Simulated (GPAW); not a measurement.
# STM contrast on WGe2As4 monolayer

Wanted: filled- and empty-state images of WGe2As4 monolayer, with its work function.

Program: GPAW 26.7.0. Level of theory: GPAW, PAW setups; layer in a repeated cell with vacuum, relaxation of atoms and in-plane cell, in the first sound run; inputs show where later runs differ. Results are calculated unless marked as measured.

Report form: the programs' logs are mostly left out.

### Step 1. Starting point

The cell holds 7 atoms: 4 As, 2 Ge and 1 W. Its edges and angles: a = 3.730 Å, b = 3.730 Å, c = 27.378 Å, α = 90.0°, β = 90.0°, γ = 120.0°. Vacuum lies along c.

### Step 2. Relaxing the atoms

The atoms are relaxed first, since the surface dipole, and with it the work function, follows the positions of the outer layers.

run.py

```python
import json
import numpy as np
from ase import Atoms
from ase.filters import FrechetCellFilter
from ase.optimize import BFGS
from gpaw import GPAW, PW

slab = Atoms(
    ['As', 'Ge', 'As', 'W', 'As', 'Ge', 'As'],
    positions=[
        [0.00000, 0.00000, 9.00000],
        [-0.00000, 2.15352, 9.86300],
        [-0.00000, 2.15352, 12.18300],
        [0.00000, 0.00000, 13.68924],
        [-0.00000, 2.15352, 15.19547],
        [-0.00000, 2.15352, 17.51547],
        [0.00000, 0.00000, 18.37847]],
    cell=[[3.73, 0.0, 0.0], [-1.865, 3.23027, 0.0], [0.0, 0.0, 27.3785]],
    pbc=[True, True, True])

slab.calc = GPAW(mode=PW(600), xc='PBE', kpts={'size': (9, 9, 1), 'gamma': True},
                 occupations={'name': 'fermi-dirac', 'width': 0.05}, nbands='200%',
                 convergence={'density': 1e-05}, maxiter=200,
                 symmetry={'tolerance': 1e-3}, txt='slab.txt')
result = {}
# The in-plane cell is free; stress needs a cell that repeats along all three vectors
path = []
opt = BFGS(FrechetCellFilter(slab, mask=[1, 1, 0, 0, 0, 1]), maxstep=0.2)
opt.attach(lambda: path.append((slab.get_potential_energy(), slab.positions.tolist(), slab.get_forces().tolist())))
result['relaxed'] = bool(opt.run(fmax=0.02, steps=45))
result['path'] = path
result['cell'] = slab.cell.tolist()
print('in-plane lattice', slab.cell.cellpar().round(4)[[0, 1, 5]])
energy = slab.get_potential_energy()
fermi = slab.calc.get_fermi_level()
v = slab.calc.get_electrostatic_potential().mean((0, 1)) - fermi
n = slab.calc.get_pseudo_density().mean((0, 1))
L = slab.cell[2, 2]
z = np.arange(len(v)) * L / len(v)
low, high = slab.positions[:, 2].min(), slab.positions[:, 2].max()
below, above = np.interp([low - 6.8, high + 6.8], z, v)
slopes = [np.interp(x, z, np.gradient(v, z)) for x in (low - 6.8, high + 6.8)]
eps = np.array([[slab.calc.get_eigenvalues(k, s) for k in range(len(slab.calc.get_ibz_k_points()))]
                for s in range(slab.calc.get_number_of_spins())]) - fermi
top, bottom = eps[eps < 0].max(), eps[eps > 0].min()
dipole = slab.get_dipole_moment()[2]
print(f'energy {energy:.4f} eV, Fermi level {fermi:.4f} eV, dipole {dipole:.5f} e A')
print(f'potential 6.8 A off the faces, from the Fermi level: lower {below:.4f} eV, upper {above:.4f} eV')
print(f'slope of the potential there: lower {slopes[0]:.5f}, upper {slopes[1]:.5f} eV/A')
print(f'nearest levels on the mesh: {top:.4f} and {bottom:.4f} eV')
print('magnetic moment', round(slab.get_magnetic_moment(), 3))
result.update(energy=energy, fermi=fermi, dipole=dipole, below=below, above=above, slopes=slopes, edges=[top, bottom],
              z=z.tolist(), v=v.tolist(), n=n.tolist(), positions=slab.positions.tolist(),
              forces=slab.get_forces(apply_constraint=False).tolist(), moments=slab.get_magnetic_moments().tolist())
json.dump(result, open('result.json', 'w'))
```

On the command line:

```console
$ OMP_NUM_THREADS=1 OPENBLAS_NUM_THREADS=1 python run.py
```

Elapsed: 30 min, on 1 thread of Arm Neoverse V2, shared host; peak memory 0.8 GiB.

This step gave:

* dipole along the normal: 9.24e-4 e·Å
* levels nearest the Fermi level on the mesh: -0.2977, 0.2768 eV from the Fermi level

The electrostatic potential energy of an electron (without an applied field's), less the Fermi level, planar mean oscillates, so the rows of the table below give means over windows of 1.8 Å about each position, cut where the curve ends. Its maxima inside the range that stand out by 2 % of the span (Å: eV): 9.2: -8.97, 11.0: 1.91, 12.8: -6.66, 14.5: -6.66, 16.3: 1.92, 18.2: -8.97. Its minima: 8.6: -14.0, 9.8: -13.6, 12.2: -12.9, 13.7: -17.4, 15.1: -12.9, 17.6: -13.6, 18.7: -14.0.

Table of electrostatic potential energy of an electron (without an applied field's), less the Fermi level, planar mean by z; means over each step:

z (Å), electrostatic potential energy of an electron (without an applied field's), less the Fermi level, planar mean (eV) and a bar from the least value:
```
     0.90        4.6 ##############################
     2.70        4.6 ##############################
     4.50        4.6 ##############################
     6.30        4.4 ##############################
     8.10       -5.3 ############
     9.90       -7.6 #######
    11.70       -4.8 ############
    13.50      -11.5 
    15.30       -6.7 #########
    17.10       -5.2 ############
    18.90       -7.9 #######
    20.70        4.1 #############################
    22.50        4.6 ##############################
    24.30        4.6 ##############################
    26.10        4.6 ##############################
```

The pseudo valence density, planar mean oscillates, so the rows of the table below give means over windows of 1 Å about each position, cut where the curve ends. Its maxima inside the range that stand out by 2 % of the span (Å: e/Å³): 8.2: 0.247, 9.2: 0.415, 10.3: 0.219, 11.8: 0.245, 13.7: 1.15, 15.6: 0.245, 17.1: 0.219, 18.1: 0.415, 19.2: 0.247. Its minima: 8.6: 0.171, 9.8: 0.0607, 11.0: 0.112, 12.1: 0.174, 15.2: 0.174, 16.4: 0.112, 17.6: 0.0607, 18.8: 0.171.

Table of pseudo valence density, planar mean by z; means over each step:

z (Å), pseudo valence density, planar mean (e/Å³) and a bar:
```
        4       0.00 
        5       0.00 
        6       0.00 
        7       0.03 #
        8       0.19 #######
        9       0.32 ############
       10       0.16 ######
       11       0.14 #####
       12       0.22 ########
       13       0.53 ####################
       14       0.79 ##############################
       15       0.28 ##########
       16       0.17 ######
       17       0.16 ######
       18       0.28 ###########
       19       0.23 #########
       20       0.08 ###
       21       0.01 
       22       0.00 
       23       0.00
```

The relaxation lowered the energy of the cell by 1.21 eV (energies extrapolated to zero smearing; the optimiser's log prints free energies). The largest force left on a free atom is 0.0070 eV/Å.

### Step 3. Plane waves, PBE

With the geometry fixed, the planar mean of the potential gives the vacuum level on each side.

This step: GPAW, PAW setups; slab in vacuum (GPAW 26.7.0).

The cell differs from the one that the last finished run ended in (c 27.378 → 28.231 Å).

run.py

```python
import json
import numpy as np
from ase import Atoms
from ase.dft.stm import STM
from gpaw import GPAW, PW

slab = Atoms(
    ['As', 'Ge', 'As', 'W', 'As', 'Ge', 'As'],
    positions=[
        [-0.00000, 0.00000, 9.00000],
        [-0.00000, 2.12788, 10.18517],
        [-0.00000, 2.12788, 12.65129],
        [-0.00000, 0.00000, 14.11543],
        [-0.00000, 2.12788, 15.57956],
        [-0.00000, 2.12788, 18.04568],
        [0.00000, -0.00000, 19.23085]],
    cell=[[3.68559, -0.0, 0.0], [-1.8428, 3.19181, 0.0], [0.0, 0.0, 28.2308]],
    pbc=[True, True, False])

slab.calc = GPAW(mode=PW(400), xc='PBE', kpts={'size': (9, 9, 1), 'gamma': True},
                 occupations={'name': 'fermi-dirac', 'width': 0.05}, nbands='200%',
                 convergence={'density': 1e-05}, maxiter=200,
                 poissonsolver={'dipolelayer': 'xy'},
                 symmetry={'tolerance': 1e-3}, txt='slab.txt')
result = {}
energy = slab.get_potential_energy()
fermi = slab.calc.get_fermi_level()
v = slab.calc.get_electrostatic_potential().mean((0, 1)) - fermi
n = slab.calc.get_pseudo_density().mean((0, 1))
L = slab.cell[2, 2]
z = np.arange(len(v)) * L / len(v)
low, high = slab.positions[:, 2].min(), slab.positions[:, 2].max()
below, above = np.interp([low - 6.8, high + 6.8], z, v)
slopes = [np.interp(x, z, np.gradient(v, z)) for x in (low - 6.8, high + 6.8)]
eps = np.array([[slab.calc.get_eigenvalues(k, s) for k in range(len(slab.calc.get_ibz_k_points()))]
                for s in range(slab.calc.get_number_of_spins())]) - fermi
top, bottom = eps[eps < 0].max(), eps[eps > 0].min()
dipole = slab.get_dipole_moment()[2]
print(f'energy {energy:.4f} eV, Fermi level {fermi:.4f} eV, dipole {dipole:.5f} e A')
print(f'potential 6.8 A off the faces, from the Fermi level: lower {below:.4f} eV, upper {above:.4f} eV')
print(f'slope of the potential there: lower {slopes[0]:.5f}, upper {slopes[1]:.5f} eV/A')
print(f'nearest levels on the mesh: {top:.4f} and {bottom:.4f} eV')
print('magnetic moment', round(slab.get_magnetic_moment(), 3))
result.update(energy=energy, fermi=fermi, dipole=dipole, below=below, above=above, slopes=slopes, edges=[top, bottom],
              z=z.tolist(), v=v.tolist(), n=n.tolist(), positions=slab.positions.tolist(),
              forces=slab.get_forces(apply_constraint=False).tolist(), moments=slab.get_magnetic_moments().tolist())

# Images need the states of the whole zone, up to time reversal
slab.calc = slab.calc.fixed_density(symmetry={'point_group': False}, txt='states.txt', nbands='290%',
                                    convergence={'bands': 'CBM+1.8'})
stm = STM(slab)
result['stm'] = []
for bias in [-2.0, -1.0, 1.5]:
    height = high + 3.5
    current = stm.get_averaged_current(bias, height)
    x, y, h = stm.scan(bias, current)
    i, f = divmod(height / L * stm.ldos.shape[2], 1)
    I = abs((1 - f) * stm.ldos[:, :, int(i)] + f * stm.ldos[:, :, int(i) + 1])
    print(f'bias {bias} V: mean current at 3.5 A {current:.4e}, corrugation {np.ptp(h):.4f} A')
    result['stm'].append(dict(bias=bias, current=current, h=(h - high).tolist(), I=I.tolist()))
json.dump(result, open('result.json', 'w'))
```

Elapsed: 4.7 min, on 1 thread; peak memory 0.64 GiB.

Numbers from this step:

```
dipole along the normal                    : 0.002862 e·Å
levels nearest the Fermi level on the mesh : -0.2976, 0.2767 eV from the Fermi level
upper work function                        : 4.602 eV
lower work function                        : 4.620 eV
corrugation -2                             : 0.3082 Å
corrugation -1                             : 0.2001 Å
corrugation 1.5                            : 0.2801 Å
upper ionisation energy                    : 4.899 eV
```

The electrostatic potential energy of an electron (without an applied field's), less the Fermi level, planar mean oscillates, so the rows of the table below give means over windows of 1.78 Å about each position, cut where the curve ends. Its maxima inside the range that stand out by 2 % of the span (Å: eV): 9.6: -8.94, 11.4: 1.90, 13.3: -6.62, 15.0: -6.63, 16.8: 1.89, 18.6: -8.95. Its minima: 9.0: -14.0, 10.1: -13.6, 12.7: -12.9, 14.1: -17.4, 15.6: -12.9, 18.1: -13.6, 19.2: -14.0.

Table of electrostatic potential energy of an electron (without an applied field's), less the Fermi level, planar mean by z; means over each step:

z (Å), electrostatic potential energy of an electron (without an applied field's), less the Fermi level, planar mean (eV) and a bar from the least value:
```
     0.89        4.6 ##############################
     2.67        4.6 ##############################
     4.45        4.6 ##############################
     6.23        4.6 ##############################
     8.01       -0.4 #####################
     9.79      -11.1 #
    11.57       -1.5 ###################
    13.35      -11.4 
    15.13      -10.2 ##
    16.91       -1.4 ###################
    18.69      -11.6 
    20.47        1.7 #########################
    22.25        4.6 ##############################
    24.03        4.6 ##############################
    25.81        4.6 ##############################
    27.59        4.6 ##############################
```

The pseudo valence density, planar mean oscillates, so the rows of the table below give means over windows of 1.05 Å about each position, cut where the curve ends. Its maxima inside the range that stand out by 2 % of the span (Å: e/Å³): 8.6: 0.252, 9.6: 0.419, 10.7: 0.222, 12.1: 0.236, 14.2: 1.10, 16.1: 0.236, 17.6: 0.222, 18.6: 0.419, 19.7: 0.252. Its minima: 9.0: 0.172, 10.2: 0.0596, 11.3: 0.114, 12.5: 0.178, 15.7: 0.178, 16.9: 0.114, 18.0: 0.0596, 19.2: 0.172.

The pseudo valence density, planar mean by z; means over each step:

```csv
z (Å),"pseudo valence density, planar mean (e/Å³)"
4.73,1.8e-5
5.78,3.2e-4
6.83,0.00602
7.88,0.0920
8.93,0.245
9.98,0.243
11.03,0.154
12.08,0.191
13.13,0.371
14.18,0.859
15.23,0.328
16.28,0.182
17.33,0.157
18.38,0.266
19.43,0.228
20.48,0.0717
21.53,0.00437
22.58,2.3e-4
23.63,1.3e-5
```

Tip height over the top atom over a1 and a2. Sample bias -2 V, constant current at the mean current 3.5 Å over the top atom.

Ten even steps from '0' (3.35 Å) to '9' (3.66 Å):
```
998765422224567899
987654311134567899
876543211234567888
765432000234567777
654320000234566666
443200000234455555
321100001123444444
221100011222333332
221222212222222222
223333322211111112
344444432211001122
455555443210001234
666666543210012345
777776543211123456
888876543211234567
999876543212345678
999876542222456789
999876432223467899
```
Columns: a1 from 0 to 0.944; rows upwards: a2 from 0 to 0.944.

Local density of states summed over the bias window over a1 and a2. Sample bias -2 V, constant height 3.5 Å over the top atom.

Values in units of 1e-5 arbitrary, 12 rows by 16 columns, each cell a mean:
```
4.7 4.5 4.1 3.7 3.3 2.9 2.7 2.5 2.5 2.7 3.0 3.4 3.9 4.3 4.6 4.7
4.3 4.1 3.7 3.3 2.9 2.7 2.5 2.4 2.5 2.8 3.1 3.5 3.9 4.2 4.4 4.5
3.7 3.4 3.1 2.8 2.6 2.4 2.3 2.4 2.5 2.8 3.1 3.4 3.7 3.9 3.9 3.9
3.2 3.0 2.7 2.5 2.4 2.3 2.3 2.4 2.5 2.8 3.0 3.2 3.4 3.5 3.5 3.4
2.7 2.6 2.5 2.4 2.3 2.3 2.3 2.4 2.5 2.7 2.8 2.9 2.9 3.0 2.9 2.8
2.6 2.5 2.5 2.5 2.5 2.5 2.5 2.5 2.5 2.6 2.6 2.6 2.6 2.6 2.6 2.6
2.7 2.7 2.8 2.8 2.8 2.8 2.7 2.6 2.5 2.5 2.4 2.4 2.4 2.5 2.5 2.6
3.0 3.1 3.2 3.2 3.2 3.1 2.9 2.7 2.6 2.4 2.4 2.4 2.4 2.5 2.6 2.8
3.6 3.8 3.8 3.8 3.6 3.4 3.1 2.8 2.6 2.4 2.4 2.4 2.6 2.8 3.1 3.3
4.1 4.2 4.2 4.1 3.8 3.5 3.1 2.8 2.6 2.5 2.5 2.6 2.8 3.2 3.5 3.9
4.6 4.7 4.5 4.2 3.8 3.4 3.0 2.7 2.5 2.5 2.7 2.9 3.3 3.7 4.1 4.4
4.8 4.7 4.5 4.1 3.7 3.3 2.9 2.6 2.5 2.6 2.8 3.2 3.6 4.0 4.4 4.7
```
Columns: a1 from 0 to 0.944; rows upwards: a2 from 0 to 0.944.

Tip height over the top atom over a1 and a2. Sample bias -1 V, constant current at the mean current 3.5 Å over the top atom.

Ten even steps from '_' (3.40 Å) to '@' (3.60 Å):
```
@@@@%%##**++==::::::::==++**##%%@@@@
@@%%##**++==--::..::--==++**##%%@@@@
%%##**++==--::....::--==++**##%%%%%%
##**++==--::..__..::--==++**########
**++==--::..____..::--==++****####**
====--::..______..::--====++++**++++
--::::..________..::::--============
::::..............::::--------------
::::::::::::::::::::::::::::::::::::
::::----------::::::..............::
--============----::............::--
==++++++++++====--::....__....::--==
************++==--::........::--==++
##########**++==--::......::--==++**
%%%%%%%%####**==--::....::--==**####
@@@@@@%%####++==--::..::--==++####%%
@@@@@@%%##**++==--::::--==++**##%%@@
@@@@@@%%##**==--::::::--==**##%%@@@@
```
Columns: a1 from 0 to 0.944; rows upwards: a2 from 0 to 0.944.

Local density of states summed over the bias window over a1 and a2. Sample bias -1 V, constant height 3.5 Å over the top atom.

Ten even steps from '_' (5.31 × 1e-6 arbitrary) to '@' (8.50 × 1e-6 arbitrary):
```
@@@@%%##++==::........::==++##%%@@@@
@@%%##++==--::..__..::--==++##%%@@@@
%%##++==--::..____..::--==++##%%%%%%
**++==--::..______..::--==++**######
++==--::..________..::--==++++****++
--::::..__________..::::--==========
::....____________....::::--------::
....______________....::::::::::::::
....................................
....::::::::::............__........
::::--------::::::....________....::
--==========--::::....______....::::
++++++++++++==--::..________..::--==
**######**++==--::....__....::--==++
%%%%%%%%##**==--::........::--==**##
@@@@@@%%##**==--::......::--==**##%%
@@@@@@%%##++==::::....::::==++##%%@@
@@@@@@%%**++--::......::--++**%%@@@@
```
Columns: a1 from 0 to 0.944; rows upwards: a2 from 0 to 0.944.

[end of part 1 of 2]

[Logs are printed without paths, hosts, clocks, repeated set-up lines and the standing remarks that a program may print on its own settings, such as how far it seeks lower states.]

[Hosts, paths, dates, database ids (printed as entryN), source tags and the programs' standing remarks are cut or masked in the printed files.]
